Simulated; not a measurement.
# SnSSe/SnSSe (1T multilayer): band gap by G0W0 on PBE

How far does one-shot GW move the PBE gap of SnSSe/SnSSe (1T multilayer)?

Main program and level: unnamed code; PBE, then G0W0 on it, plane waves, PAW.

Report form: the programs' logs are mostly left out.

### 1. The starting structure

The cell holds 6 atoms: 2 Sn, 2 S and 2 Se. Its edges and angles: a = 3.785 Å, b = 3.785 Å, c = 45.300 Å, α = 90.0°, β = 90.0°, γ = 120.0°. Regions: layer 1 (SnSSe), 3 atoms (1 Sn, 1 S and 1 Se); layer 2 (SnSSe), 3 atoms (1 Sn, 1 S and 1 Se). Vacuum lies along c.

The start is a generated structure, not a measured one. At the settings of the band run the largest force is still 0.10 eV/Å. The Coulomb interaction is cut off across the vacuum.

### 2. Relaxation

Gaps follow bond lengths, so the structure is brought to rest first.

This step: DFT, PBE-D3(BJ), plane waves, PAW; PAW set soft_1.

input.yaml

```yaml
crystal:
  lattice:
    - [3.785, 0.0, 0.0]
    - [-1.8925, 3.2779061533, 0.0]
    - [0.0, 0.0, 45.3]
  atoms:
    - { symbol: Sn, position: [0.0, 0.0, 0.4332229581] }
    - { symbol: S, position: [0.3333333333, 0.6666666667, 0.4663355408] }
    - { symbol: Se, position: [0.6666666667, 0.3333333333, 0.4001103752] }
    - { symbol: Sn, position: [0.0, 0.0, 0.5667770419] }
    - { symbol: S, position: [0.3333333333, 0.6666666667, 0.5998896248] }
    - { symbol: Se, position: [0.6666666667, 0.3333333333, 0.5336644592] }
  periodic: [true, true, false]
kpoints:
  mp_grid: { grid: [6, 6, 1] }
hamiltonian:
  xc: pbe
  dispersion: d3bj
  pseudopotentials: { kind: paw, paw: { folder: soft_1 } }
scf:
  occupations: { method: fermi_dirac, width: 0.02 }
relax:
  f_tol: 0.01
  max_steps: 100
  cell: {}
```

Launch:

```sh
dft run input.yaml --threads 4 --pin off --max-ram 17510MiB --backend cpu --events-out ev --progress --plain --runs-dir out
```

Elapsed: 38 s, on 4 threads of Arm Neoverse V1, shared host; peak memory 0.95 GiB.

Relaxation path:

| step | energy less that of the first step (eV) | largest force component (eV/Å) | volume (Å³) |
| --- | --- | --- | --- |
| 1 | 0.0000 | 1.3572 | 562.03 |
| 2 | 0.1289 | 1.7292 | 550.83 |
| 3 | -0.1312 | 0.0832 | 556.95 |
| 4 | -0.1328 | 0.1175 | 551.89 |
| 5 | -0.1334 | 0.1248 | 553.95 |
| 6 | -0.1358 | 0.0066 | 552.81 |
| 7* | -0.1356 | 0.0064 | 552.81 |

Relaxation steps marked * repeat the geometry before them on a plane-wave basis chosen anew for their cell, so energy and pressure can jump there. Relaxation step 2 was tried and not accepted.

Forces are held to the 6 operations that the run works with; a distortion that breaks them can't arise in this run.

```csv
cell as run,before,after,change
a (Å),3.785,3.754,-0.8 %
b (Å),3.785,3.754,-0.8 %
```

The atoms that moved most (Å, along periodic axes as changes of fractional coordinates times the final cell, across vacuum about the mean position):

| atom | dx | dy | dz | length |
| --- | --- | --- | --- | --- |
| Se6 | 0.000 | 0.000 | -0.136 | 0.136 |
| Sn1 | 0.000 | 0.000 | 0.125 | 0.125 |
| S2 | 0.000 | 0.000 | 0.085 | 0.085 |
| S5 | 0.000 | 0.000 | -0.062 | 0.062 |
| Sn4 | 0.000 | 0.000 | -0.022 | 0.022 |
| Se3 | 0.000 | 0.000 | 0.010 | 0.010 |

Final coordinates:

```cif
data_structure
_symmetry_space_group_name_H-M 'P 1'
_symmetry_Int_Tables_number 1
_cell_length_a 3.7538
_cell_length_b 3.7538
_cell_length_c 45.3000
_cell_angle_alpha 90.000
_cell_angle_beta 90.000
_cell_angle_gamma 120.000
_cell_volume 552.81
loop_
_atom_site_label
_atom_site_type_symbol
_atom_site_fract_x
_atom_site_fract_y
_atom_site_fract_z
_atom_site_occupancy
Sn1 Sn 0.00000 0.00000 0.43598 1
S2 S 0.33333 0.66667 0.46821 1
Se3 Se 0.66667 0.33333 0.40033 1
Sn4 Sn 0.00000 0.00000 0.56629 1
S5 S 0.33333 0.66667 0.59852 1
Se6 Se 0.66667 0.33333 0.53067 1
```

### 3. Bands along the symmetry lines

Levels along a band path, at the cheap level, show where the edges lie and whether the meshes to come will hold them.

This step: DFT, PBE, plane waves, PAW; PAW set soft_1.

The cell differs from the one that the last finished run ended in (c 45.300 → 41.200 Å).

input.yaml

```yaml
crystal:
  lattice:
    - [3.7538107982, 0.0, 0.0]
    - [-1.8769053991, 3.2508955122, 0.0]
    - [0.0, 0.0, 41.2]
  atoms:
    - { symbol: Sn, position: [0.0, 0.0, 0.4302469674] }
    - { symbol: S, position: [0.3333333333, 0.6666666667, 0.4656831609] }
    - { symbol: Se, position: [0.6666666667, 0.3333333333, 0.391043092] }
    - { symbol: Sn, position: [0.0, 0.0, 0.5735173922] }
    - { symbol: S, position: [0.3333333333, 0.6666666667, 0.608956908] }
    - { symbol: Se, position: [0.6666666667, 0.3333333333, 0.5343560143] }
  periodic: [true, true, false]
kpoints:
  mp_grid: { grid: [6, 6, 1] }
  band_path:
    path:
      - [0, 0, 0]
      - [0.5, 0, 0]
      - [0.3333333333333, 0.3333333333333, 0]
      - [0, 0, 0]
    npoints: 10
hamiltonian:
  xc: pbe
  pseudopotentials: { kind: paw, paw: { folder: soft_1 } }
scf:
  occupations: { method: fermi_dirac, width: 0.02 }
  n_extra_bands: 6
output:
  eigenvalues: true
  forces: true
  stress: true
  write_density: true
  write_potential: true
  elf: true
  volumetric_format: npy
```

The job ended after 17 s (4 threads; peak memory 1 GiB; 66 s of CPU time).

Numbers from this step:

| Property | Result |
| --- | --- |
| filled bands | 36 |
| gap | 0.8119 eV |
| valence top at | k = (0.050, 0.000, 0.000) |
| conduction bottom at | M |
| least direct gap | 1.180 eV |
| cell height | 41.2 Å |
| thickness between outer atoms | 8.978 Å |
| ionisation potential (top face) | 6.382 eV |
| electron affinity (top face) | 5.570 eV |

The gap is indirect, with the least direct gap 0.37 eV higher.

Electronic bands along the path, in eV, zero at the top of the highest nominally filled band:

```csv
point,band 33,band 34,band 35,band 36,band 37,band 38,band 39,band 40
Γ,-0.17,-0.17,0.00,0.00,1.42,2.21,3.13,3.40
halfway,-1.26,-0.48,-0.41,-0.14,1.69,2.13,4.07,4.50
M,-1.13,-0.78,-0.68,-0.37,0.81,1.12,4.00,4.30
halfway,-1.29,-1.18,-0.80,-0.58,1.54,1.77,4.89,5.10
K,-1.46,-1.30,-0.73,-0.61,1.58,2.25,4.99,5.10
halfway,-1.24,-1.12,-0.64,-0.28,2.11,2.31,4.74,4.93
Γ,-0.17,-0.17,0.00,0.00,1.42,2.21,3.13,3.40
```

ELF in the ca plane at fractional y = 0.000, with atoms of Sn within 0.2 Å of it. It is the smooth field of the valence electrons, not physical close to the nuclei.

Values, 6 rows by 16 columns, each cell a mean:
```
0.00 0.00 0.00 0.00 0.02 0.11 0.23 0.07 0.22 0.06 0.02 0.13 0.22 0.08 0.22 0.05
0.00 0.00 0.00 0.02 0.22 0.48 0.42 0.25 0.43 0.30 0.11 0.48 0.39 0.25 0.45 0.36
0.00 0.00 0.00 0.07 0.49 0.72 0.54 0.21 0.62 0.55 0.23 0.70 0.49 0.22 0.65 0.67
0.00 0.00 0.00 0.06 0.43 0.69 0.53 0.23 0.59 0.50 0.20 0.67 0.48 0.24 0.62 0.61
0.00 0.00 0.00 0.01 0.12 0.33 0.34 0.22 0.34 0.20 0.07 0.34 0.33 0.22 0.34 0.22
0.00 0.00 0.00 0.00 0.01 0.08 0.20 0.03 0.20 0.04 0.01 0.10 0.19 0.04 0.20 0.03
```
Columns run along c (16.0 Å, from fractional 0.25 to 0.64 of the cell), rows up along a (3.8 Å). Atoms in or near the plane, at fractional coordinates: Sn at (0.43, 0.00), Sn at (0.57, 0.00).

Valence density in the ca plane at fractional y = 0.000, with atoms of Sn within 0.2 Å of it. It is the smooth field of the valence electrons, not physical close to the nuclei.

Ten steps, logarithmic in the rise over the least value, from '0' (0 e/Å³) to '9' (11 e/Å³), each cell a mean:
```
00000000000000000000124899731000000012379974
00000000000000000001123576421100000112356653
00000000000000000011222333222110001122223332
00000000000000000112222222222211011222222222
00000000000000000122332111223221012233221122
00000000000000000122322111222221011232221122
00000000000000000012222222222211001222222222
00000000000000000011122455322110000112235542
00000000000000000000124788631100000012368863
00000000000000000000125899731000000012489984
```
Columns run along c (16.0 Å, from fractional 0.22 to 0.60 of the cell), rows up along a (3.8 Å). Atoms in or near the plane, at fractional coordinates: Sn at (0.43, 0.00), Sn at (0.57, 0.00).

### 4. The quasiparticle correction

Now the one-shot GW correction: screening in the RPA, then the self-energy of the levels asked for. This step takes PAW set soft_1 files.

This step: G0W0 on PBE, plane waves, PAW; PAW set soft_1.

input.yaml, the sections that differ from step 3:

```yaml
kpoints:
  mp_grid: { grid: [6, 6, 1] }
scf:
  occupations: { method: fixed }
  convergence: { dr2_threshold: 1.0e-10 }
gw:
  n_empty_bands: 598
  ecut_chi: 65.0
  qp_bands: [v2, c2]
  qp_kpoints: band_edges
  screening: { model: contour_deformation }
# crystal, hamiltonian: as in step 3
# output: removed
```

Elapsed: 19 min, on 4 threads; peak memory 8.1 GiB.

This step gave:

```
bands summed                                 : 634
plane waves in the screening matrix          : 637
q-points in the mesh                         : 36
G0W0 gap on the mesh                         : 1.632 eV
k of the valence top                         : 0, 0, 0
k of the conduction bottom                   : 0, -0.5, 0
starting gap on the mesh                     : 0.8123 eV
Z at the valence top                         : 0.7273
Z at the conduction bottom                   : 0.7498
least direct G0W0 gap on the computed points : 2.007 eV
```

The gap on the mesh goes from 0.81 eV to 1.63 eV, a correction of +0.82 eV. Between the two edge states, bare exchange in place of the xc potential would open the gap by 5.32 eV, and correlation takes back 4.50 eV.

Limits: finite bands, cutoff and mesh; coarse mesh for a sheet; no spin-orbit coupling. v1 is the top filled band, c1 the lowest empty one. The levels before and after the correction (eV, zero at the valence-band top of each column):

```
           conduction bottom  valence top
Kohn-Sham               0.81         0.00
     G0W0               1.63         0.00
```

```csv
,level,occupation,energy (eV)
Kohn-Sham,Γ v2-v1,2,0.000
Kohn-Sham,Γ c1,0,1.416
Kohn-Sham,Γ c2,0,2.209
Kohn-Sham,(0 -0.5 0) v2,2,-0.678
Kohn-Sham,(0 -0.5 0) v1,2,-0.368
Kohn-Sham,(0 -0.5 0) c1,0,0.812
Kohn-Sham,(0 -0.5 0) c2,0,1.124
G0W0,Γ v2-v1,2,0.000
G0W0,Γ c1,0,2.286
G0W0,Γ c2,0,3.144
G0W0,(0 -0.5 0) v2,2,-0.701
G0W0,(0 -0.5 0) v1,2,-0.375
G0W0,(0 -0.5 0) c1,0,1.632
G0W0,(0 -0.5 0) c2,0,1.955
```

The parts of the quasiparticle energy at the two band edges (eV; QP = start + Σx + Σc − Vxc):

```csv
run,edge,start,Σx,Σc,Vxc,Z,QP
G0W0,valence top,-6.12,-17.64,1.73,-15.57,0.73,-6.46
G0W0,conduction bottom,-5.30,-10.93,-2.78,-14.18,0.75,-4.83
```

### 5. What spin-orbit coupling does to the gap

The many-body steps leave out spin-orbit coupling, so its effect is taken from a two-component run, with twice the bands.

This step: DFT, PBE with spin-orbit coupling, plane waves, PAW; PAW set soft_1.

Edit input.yaml of step 4 so:

```diff
@@ -15,13 +15,21 @@
   mp_grid: { grid: [6, 6, 1] }
+  band_path:
+    path:
+      - [0.0, 0.0, 0.0]
+      - [0.5, 0.0, 0.0]
+      - [0.3333333333, 0.3333333333, 0.0]
+      - [0.05, 0.0, 0.0]
+    npoints: 1
 hamiltonian:
   xc: pbe
-  pseudopotentials: { kind: paw, paw: { folder: soft_1 } }
+  pseudopotentials: { kind: paw_fr, paw: { folder: soft_1 } }
 scf:
-  occupations: { method: fixed }
-  convergence: { dr2_threshold: 1.0e-10 }
-gw:
-  n_empty_bands: 598
-  ecut_chi: 65.0
-  qp_bands: [v2, c2]
-  qp_kpoints: band_edges
-  screening: { model: contour_deformation }
+  occupations: { method: fermi_dirac, width: 0.02 }
+  n_extra_bands: 12
+magnetization:
+  noncollinear: true
+  spin_orbit: true
+output:
+  eigenvalues: true
+  forces: true
+  stress: true
```

Wall time 62 s (4 threads); peak memory 3.1 GiB.

This step gave:

| Quantity | Value |
| --- | --- |
| gap | 0.6787 eV |
| valence top at | Γ |
| conduction bottom at | M |
| least direct gap | 1.179 eV |
| cell height | 41.2 Å |
| thickness between outer atoms | 8.978 Å |
| ionisation potential (top face) | 6.245 eV |
| electron affinity (top face) | 5.566 eV |

The gap stands −0.13 eV against PBE.

With spin-orbit coupling the PBE gap goes from 0.812 eV to 0.679 eV, a change of −0.133 eV, read at the same corners and edge points and on the mesh. Added to the G0W0 gap, 1.631 eV, it gives 1.498 eV.

### 6. Results

```yaml
pbe_gap: 0.81 eV, indirect
g0w0_gap_on_the_mesh: 1.63 eV, from k = Γ to k = (0.000, -0.500, 0.000)
with_the_spin_orbit_change: 1.50 eV
gw_settings: 6×6×1 mesh, 598 empty bands, screening to 65 eV, PAW set soft_1 files
known_limits: not at the basis limit; coarse mesh for a sheet
```

**Reading.** The correction moves the gap on the mesh from 0.81 eV to 1.63 eV (+0.82 eV): the valence edge shifts by −0.34 eV and the conduction edge by +0.48 eV on the run's own scale; in a sheet such absolute shifts are far from their band limit. Z is 0.73 and 0.75 at the edges, as usual for well-defined quasiparticles. The GW step took 19 min, about 65 times the 17 s of the PBE step. The run is at finite bands, cutoff and mesh; with a second rung (282 bands and 36 eV gave 1.61 eV, 634 bands and 65 eV 1.63 eV), a line in one over the bands estimates the limit at 1.65 eV on this mesh. The mesh in the plane is coarse for a sheet; gap and any exciton binding can still move on denser ones.

[Paths, hosts, dates, memory and timing lines, banners, echoed tables and standing remarks are left out of the program output.]

[Logs are printed without paths, hosts, clocks, repeated set-up lines and the standing remarks that a program may print on its own settings, such as how far it seeks lower states.]

[Runs of the session that timed out or met a known fault of the program may be left out.]

[Cells called generated may have been cut or substituted from an entry of the Crystallography Open Database or the Materials Project.]

[Hosts, paths, dates, database ids (printed as entryN), source tags and the programs' standing remarks are cut or masked in the printed files.]
